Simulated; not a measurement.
# Ir/BeO/Ir: current against voltage

What current flows through Ir/BeO/Ir, and is the curve linear and symmetric? Both electrodes are Ir fcc(111); the barrier is BeO wurtzite(0001) (whole bilayers). In the first transport cell, after relaxation, the nearest pair of electrode and barrier is Ir–O at 2.16 Å, along the normal, at the lower face and Ir–Be at 2.50 Å, along the normal, at the upper one. All share a net of side 2.737 Å, which strains the lower electrode by +0.0 % and the barrier by +1.0 %, against typed lattice constants near PBE's. The first steps treat the bulk electrodes alone.

Program: an electronic-structure code. Level of theory: PBE DFT, plane waves, PAW files, in the first sound run; inputs show where later runs differ. Results are calculated unless marked as measured.

## (1) The structure

Symmetry: Fm-3m, No. 225, cubic system. Conventional cell: a = 3.870 Å, b = 3.870 Å, c = 3.870 Å, α = 90.00°, β = 90.00°, γ = 90.00°. Nearest to Ir lie 12 Ir at 2.74 Å.

## (2) The strained electrode

The electrode is held to the junction's net and relaxed along the normal; its spacing is used for the ideal lead layers.

input.yaml

```yaml
crystal:
  lattice:
    - [2.737, 0.0, 0.0]
    - [-1.3685, 2.3703115302, 0.0]
    - [0.0, 0.0, 6.7021848648]
  atoms:
    - { symbol: Ir, position: [0.0, 0.0, 0.0] }
    - { symbol: Ir, position: [0.3333333333, 0.6666666667, 0.3333333333] }
    - { symbol: Ir, position: [0.6666666667, 0.3333333333, 0.6666666667] }
kpoints:
  mp_grid: { grid: [18, 18, 5] }
scf:
  occupations: { method: fermi_dirac, width: 0.1 }
  max_iter: 150
hamiltonian:
  xc: pbe
relax:
  f_tol: 0.01
  max_steps: 40
  cell: { fix: [a, b, angles] }
```

On the command line:

```console
> dft run input.yaml --threads 4 --pin off --max-ram 16384MiB --backend cpu --events-out ev --progress --plain --runs-dir out
```

Numbers of over 12 decimals in the logs are rounded to 6 here.

Log:

```text
Engine: dft, aarch64-unknown-linux-gnu
Pseudopotentials: kind: paw
Pseudopotential: Ir, paw, valence charge 17, recommended cutoff 420 eV (normal), Ir.paw
Functional definition: PBE
  parameter kappa = 0.804
  parameter beta = 0.066725
  exchange = pbe_x(kappa = kappa, mu = beta*pi^2/3)
  correlation = pbe_c(beta = beta)
Crystal: 3 atoms, lattice volume = 43.481 Å³
Basis set: ecut = 420 eV, 857 PW (Γ), exchange–correlation on 40×40×90 points (8 copies of the dense FFT grid, shifted against one another)
Bands: 31, of which v1, the nominal top of the filled ones, is band 26 counted from 1 (25 counted from 0)
Symmetry: 36 space group operations
Space group: R-3m (ITA 166), of the structure as read, at distance tolerance 3.5e-5 Å
k-points: 165 of 1620
Non-local potential: Ir, projectors of the file, l = 0: 3, l = 1: 2, l = 2: 2, l = 3: 1
PAW form: soft (Blöchl's): semilocal exchange-correlation on the pseudo side does not see the compensation charge
PAW one-centre angular grid: Ir, 590 points (default); XC on 64 Gauss nodes
Initial density: superposition of atomic densities (neutral atoms: chi_scale 0, normalization atom), corrected by the library's trained network
Initial wavefunctions: pseudopotential atomic-orbital guess
Functional: x = pbe(κ = 0.804, μ = 0.219515), c = pbe(β = 0.066725)
SCF iter   1: F=—  HF=-35805.971465 eV  |F-HF|=—  |Δ(HF+E_count)|=         —  Δρ=3.92e-3  dr2=9.06e-4  ethr=1.77e-3  ⟨swp⟩=5.0  Hψ=17085  notcnv=0
preconditioner: auto → Kerker (q_TF=auto, 2.802 Å⁻¹)  [metal: Δε(μ)=0.004 eV  Ē_g=7.258 eV  σ=0.100 eV  W_gap=0.01  n_scr=10 (ndim 8)  ℏωp=29.3 eV  f_vac=0.000  D(μ)=2.81/eV (n_scr^D=36)]
SCF iter   2: F=—  HF=-35805.975490 eV  |F-HF|=—  |Δ(HF+E_count)|=   4.03e-3  Δρ=2.23e-3  dr2=3.10e-4  ethr=1.78e-6  ⟨swp⟩=2.9  Hψ=11251  notcnv=0
SCF iter   3: F=—  HF=-35805.976574 eV  |F-HF|=—  |Δ(HF+E_count)|=   1.08e-3  Δρ=1.48e-4  dr2=3.32e-6  ethr=6.09e-7  ⟨swp⟩=2.0  Hψ=7373  notcnv=0
SCF iter   4: F=—  HF=-35805.976538 eV  |F-HF|=—  |Δ(HF+E_count)|=   3.54e-5  Δρ=6.64e-5  dr2=6.85e-7  ethr=6.51e-9  ⟨swp⟩=2.4  Hψ=7209  notcnv=0
iter 5 did not close the SCF: its close was put off for the readings that it lacked (scf_convergence_deferred on its scf_iter line)
SCF iter   5: F=-35805.976539 eV  HF=-35805.976539 eV  |F-HF|=4.72e-9  |Δ(HF+E_count)|=   5.09e-7  Δρ=7.48e-6  dr2=1.27e-8  ethr=1.34e-9  ⟨swp⟩=2.0  Hψ=6959  notcnv=0
SCF iter   6: F=-35805.976539 eV  HF=-35805.976539 eV  |F-HF|=2.04e-10  |Δ(HF+E_count)|=   5.92e-9  Δρ=1.61e-6  dr2=8.06e-10  ethr=2.49e-11  ⟨swp⟩=1.8  Hψ=16202  notcnv=0
SCF 1 converged in 6 iterations: F = -35805.976539 eV  dr2 = 8.06e-10
  greatest PAW one-centre occupation: 1.000 electrons in one spin orbital (limit 2), on the Ir atom at site 2 (counted from 0), in its partial waves of l = 0
relax step   1: F+E_penalty+E_count = -35805.97653882 eV  Δ(F+E_penalty+E_count) = +0.000e0 eV  max|allowed force component| = 3.682e-27 eV/Å  Δτ_max = 0.0000 Å  P = +0.339 GPa  Ω = 43.481 Å³  fix = [a, b, alpha, beta, gamma]  reactions: a +0.191, b +0.191 GPa  (6 SCF iters, dr2 threshold 1.00e-7 eV, accepted)
Crystal: 3 atoms, lattice volume = 43.590 Å³
Initial density: handed on by an earlier stage of this run
Initial wavefunctions: those handed on with the density
iter 1 solved again at ethr=2.34e-8 eV; its pass at ethr=3.10e-3 eV (dr2=1.19e-5 eV) is discarded
SCF iter   1: F=—  HF=-35805.976362 eV  |F-HF|=—  |Δ(HF+E_count)|=         —  Δρ=2.41e-4  dr2=1.17e-5  ethr=2.34e-8  ⟨swp⟩=3.0  Hψ=24650  notcnv=0
preconditioner: auto → Kerker (q_TF=auto, 2.801 Å⁻¹)  [metal: Δε(μ)=0.007 eV  Ē_g=7.233 eV  σ=0.100 eV  W_gap=0.02  n_scr=10 (ndim 8)  ℏωp=29.2 eV  f_vac=0.000  D(μ)=2.82/eV (n_scr^D=36)]
SCF iter   2: F=—  HF=-35805.976334 eV  |F-HF|=—  |Δ(HF+E_count)|=   2.81e-5  Δρ=1.40e-4  dr2=4.34e-6  ethr=2.30e-8  ⟨swp⟩=1.0  Hψ=5115  notcnv=0
iter 3 did not close the SCF: its close was put off for the readings that it lacked (scf_convergence_deferred on its scf_iter line)
SCF iter   3: F=-35805.976333 eV  HF=-35805.976333 eV  |F-HF|=1.72e-8  |Δ(HF+E_count)|=   7.74e-7  Δρ=1.63e-5  dr2=7.51e-8  ethr=8.51e-9  ⟨swp⟩=2.4  Hψ=7496  notcnv=0
iter 4 did not close the SCF: its close was put off for the readings that it lacked (scf_convergence_deferred on its scf_iter line)
SCF iter   4: F=-35805.976333 eV  HF=-35805.976333 eV  |F-HF|=1.16e-10  |Δ(HF+E_count)|=   8.61e-9  Δρ=2.26e-6  dr2=9.48e-10  ethr=1.47e-10  ⟨swp⟩=2.2  Hψ=8008  notcnv=0
iter 5 did not close the SCF: its close was put off for the readings that it lacked (scf_convergence_deferred on its scf_iter line)
SCF iter   5: F=-35805.976333 eV  HF=-35805.976333 eV  |F-HF|=2.18e-11  |Δ(HF+E_count)|=  2.04e-10  Δρ=3.23e-7  dr2=2.28e-11  ethr=1.86e-12  ⟨swp⟩=2.4  Hψ=9144  notcnv=0
SCF iter   6: F=-35805.976333 eV  HF=-35805.976333 eV  |F-HF|=0.00e0  |Δ(HF+E_count)|=  7.28e-12  Δρ=5.93e-8  dr2=7.34e-13  ethr=1.00e-12  ⟨swp⟩=1.0  Hψ=10890  notcnv=0
SCF 2 converged in 6 iterations: F = -35805.976333 eV  dr2 = 7.34e-13
relax step   2: F+E_penalty+E_count = -35805.97633316 eV  Δ(F+E_penalty+E_count) = +2.057e-4 eV  max|allowed force component| = 9.843e-29 eV/Å  Δτ_max = 0.0000 Å  P = -0.523 GPa  Ω = 43.590 Å³  energy of the carried Pulay correction = -5.533e-5 eV  fix = [a, b, alpha, beta, gamma]  (6 SCF iters, dr2 threshold 3.00e-7 eV, rejected (line search))
Crystal: 3 atoms, lattice volume = 43.521 Å³
iter 1 solved again at ethr=9.67e-9 eV; its pass at ethr=3.10e-3 eV (dr2=4.93e-6 eV) is discarded
SCF iter   1: F=—  HF=-35805.976627 eV  |F-HF|=—  |Δ(HF+E_count)|=         —  Δρ=1.51e-4  dr2=4.59e-6  ethr=9.67e-9  ⟨swp⟩=3.0  Hψ=24629  notcnv=0
preconditioner: auto → Kerker (q_TF=auto, 2.801 Å⁻¹)  [metal: Δε(μ)=0.007 eV  Ē_g=7.249 eV  σ=0.100 eV  W_gap=0.02  n_scr=10 (ndim 8)  ℏωp=29.2 eV  f_vac=0.000  D(μ)=2.82/eV (n_scr^D=36)]
SCF iter   2: F=—  HF=-35805.976598 eV  |F-HF|=—  |Δ(HF+E_count)|=   2.87e-5  Δρ=8.78e-5  dr2=1.71e-6  ethr=9.01e-9  ⟨swp⟩=1.1  Hψ=5141  notcnv=0
SCF iter   3: F=—  HF=-35805.976598 eV  |F-HF|=—  |Δ(HF+E_count)|=   3.07e-7  Δρ=1.01e-5  dr2=2.87e-8  ethr=3.35e-9  ⟨swp⟩=2.4  Hψ=7506  notcnv=0
SCF iter   4: F=—  HF=-35805.976598 eV  |F-HF|=—  |Δ(HF+E_count)|=   3.00e-9  Δρ=1.46e-6  dr2=4.14e-10  ethr=5.62e-11  ⟨swp⟩=2.2  Hψ=8055  notcnv=0
iter 5 did not close the SCF: its close was put off for the readings that it lacked (scf_convergence_deferred on its scf_iter line)
SCF iter   5: F=-35805.976598 eV  HF=-35805.976598 eV  |F-HF|=7.28e-12  |Δ(HF+E_count)|=  4.37e-11  Δρ=1.93e-7  dr2=8.43e-12  ethr=1.00e-12  ⟨swp⟩=2.3  Hψ=8828  notcnv=0
SCF iter   6: F=-35805.976598 eV  HF=-35805.976598 eV  |F-HF|=1.46e-11  |Δ(HF+E_count)|=    0.00e0  Δρ=3.75e-8  dr2=2.98e-13  ethr=1.00e-12  ⟨swp⟩=4.0  Hψ=20703  notcnv=0
SCF 3 converged in 6 iterations: F = -35805.976598 eV  dr2 = 2.98e-13
relax step   3: F+E_penalty+E_count = -35805.97659807 eV  Δ(F+E_penalty+E_count) = -5.924e-5 eV  max|allowed force component| = 5.049e-29 eV/Å  Δτ_max = 0.0000 Å  P = +0.016 GPa  Ω = 43.521 Å³  energy of the carried Pulay correction = -2.062e-5 eV  fix = [a, b, alpha, beta, gamma]  reactions: a +0.026, b +0.026 GPa  (6 SCF iters, accepted)
Initial wavefunctions: pseudopotential atomic-orbital guess (no wavefunctions were taken with the density)
iter 1 solved again at ethr=1.02e-8 eV; its pass at ethr=3.10e-3 eV (dr2=5.22e-6 eV) is discarded
SCF iter   1: F=—  HF=-35805.976645 eV  |F-HF|=—  |Δ(HF+E_count)|=         —  Δρ=4.33e-6  dr2=1.39e-9  ethr=1.02e-8  ⟨swp⟩=4.2  Hψ=33615  notcnv=0
SCF iter   2: F=—  HF=-35805.976620 eV  |F-HF|=—  |Δ(HF+E_count)|=   2.54e-5  Δρ=1.99e-6  dr2=2.47e-10  ethr=2.73e-12  ⟨swp⟩=2.4  Hψ=10213  notcnv=0
iter 3 did not close the SCF: its close was put off for the readings that it lacked (scf_convergence_deferred on its scf_iter line)
SCF iter   3: F=-35805.976620 eV  HF=-35805.976620 eV  |F-HF|=2.18e-11  |Δ(HF+E_count)|=  1.02e-10  Δρ=3.90e-7  dr2=9.97e-12  ethr=1.00e-12  ⟨swp⟩=1.4  Hψ=6476  notcnv=0
iter 4 did not close the SCF: its close was put off for the readings that it lacked (scf_convergence_deferred on its scf_iter line)
SCF iter   4: F=-35805.976620 eV  HF=-35805.976620 eV  |F-HF|=2.18e-11  |Δ(HF+E_count)|=  7.28e-12  Δρ=3.44e-8  dr2=2.14e-13  ethr=1.00e-12  ⟨swp⟩=1.0  Hψ=5115  notcnv=0
iter 5 did not close the SCF: its close was put off for the readings that it lacked (scf_convergence_deferred on its scf_iter line)
SCF iter   5: F=-35805.976620 eV  HF=-35805.976620 eV  |F-HF|=2.91e-11  |Δ(HF+E_count)|=  1.46e-11  Δρ=6.66e-9  dr2=6.30e-15  ethr=1.00e-12  ⟨swp⟩=1.0  Hψ=5115  notcnv=0
iter 6 did not close the SCF: its close was put off for the readings that it lacked (scf_convergence_deferred on its scf_iter line)
SCF iter   6: F=-35805.976620 eV  HF=-35805.976620 eV  |F-HF|=7.28e-12  |Δ(HF+E_count)|=  2.18e-11  Δρ=1.64e-9  dr2=3.90e-16  ethr=1.00e-12  ⟨swp⟩=1.0  Hψ=5115  notcnv=0
SCF iter   7: F=-35805.976620 eV  HF=-35805.976620 eV  |F-HF|=7.28e-12  |Δ(HF+E_count)|=  7.28e-12  Δρ=4.72e-10  dr2=2.61e-17  ethr=1.00e-12  ⟨swp⟩=1.5  Hψ=11142  notcnv=0
SCF 4 converged in 7 iterations: F = -35805.976620 eV  dr2 = 2.61e-17
relax step   4: F+E_penalty+E_count = -35805.97661981 eV  Δ(F+E_penalty+E_count) = -2.174e-5 eV  max|allowed force component| = 8.257e-29 eV/Å  Δτ_max = 0.0000 Å  P = +0.015 GPa  Ω = 43.521 Å³  fix = [a, b, alpha, beta, gamma]  reactions: a +0.025, b +0.025 GPa  stress off target by 6.22e-3 GPa on what of the cell is left free  SCF on the basis re-selected at this cell (its energy is not comparable with the rows above)  (7 SCF iters)
basis re-selected at this cell: Δ(F+E_penalty+E_count) = -2.174e-5 eV, ΔP = -0.001 GPa vs the last step (what re-selecting the basis moved, of the pressure what is left beyond the Pulay correction that the steps carried, after the strain that the cell walked since its last selection, with what the two solves' SCF thresholds leave and, on support functions, any second-order correction that the steps lacked; it is no m [...]
SCF converged after 7 iterations
Free energy (F): -35805.976620 eV
Harris-Foulkes:  -35805.976620 eV  (|F-HF|=7.28e-12)
Internal energy: -35805.882990 eV  (E = F + TS)
E sigma→0 (E₀):  -35805.929805 eV
Entropy (-TS):   -0.093630 eV (-31.210 meV/atom)
Fermi energy:    25.012096 eV
--- Per-component energies (eV) ---
  E_band       = -282.386633
  E_kinetic    = 1867.243100
  E_local      = -3277.454399  (includes V_loc(G=0)·N_el)
  E_nonlocal   = 217.589767
  E_hartree    = 1252.622435
  E_xc         = -803.480215
  E_vxc        = -899.725976  (∫ρ·V_xc dr)
  E_paw        = -27669.976600  (= ΣΔE_a)
  E_vpaw       = -695.284154  (= ΣTr[D̂ρ^β])
  E_aug_tail   = 0.000161  (compensation charges beyond the density's cutoff)
  E_ewald      = -7392.427237
  E_smearing   = -0.093630  (= −TS)
  E_closure    = 0.000000  (closes the sum)
  Σ components = -35805.976620   (vs F -35805.976620, Δ=0.00e0)
--- Forces (eV/Å), atoms counted from 1 ---
  atom   1  Ir     0.00000000     0.00000000     0.00000000
  atom   2  Ir     0.00000000     0.00000000     0.00000000
  atom   3  Ir    -0.00000000     0.00000000     0.00000000
  max |Σ_I F_I| component: 1.56e-28 eV/Å
--- Stress (GPa, compression-positive) ---
        0.025323       0.000000       0.000000
        0.000000       0.025323      -0.000000
        0.000000      -0.000000      -0.006223
  P = ⅓ Tr σ = 0.0148 GPa (0.148 kbar)
--- Relaxed structure (3 steps of the walk, 2 accepted, 1 SCFs on fresh bases) ---
  F+E_penalty+E_count = -35805.97661981 eV   max|allowed force component| = 8.257e-29 eV/Å   (the final SCF, on the basis selected at the relaxed cell)
  cell:  # Å, volume = 43.5213 Å³
    - [2.737000, 0, 0]
    - [-1.368500, 2.370312, 0]
    - [0, 0, 6.708437]
  atoms:
    - { symbol: Ir, position: [0, 0, 0] }
    - { symbol: Ir, position: [0.333333, 0.666667, 0.333333] }
    - { symbol: Ir, position: [0.666667, 0.333333, 0.666667] }
```

Run time: 11 s. Hardware: 4 threads of Arm Neoverse V1, shared host; peak memory 0.45 GiB.

Little changed from the start: no atom moved by 0.005 Å and no cell edge by 0.1 %.

Numbers from this step:

* free energy: -35805.9766 eV
* Fermi energy: 25.01 eV
* pressure: 0.01481 GPa

[end of part 1 of 5]

[Logs are printed without paths, hosts, clocks, repeated set-up lines and the standing remarks that a program may print on its own settings, such as how far it seeks lower states.]

[Hosts, paths, dates, database ids (printed as entryN), source tags and the programs' standing remarks are cut or masked in the printed files.]
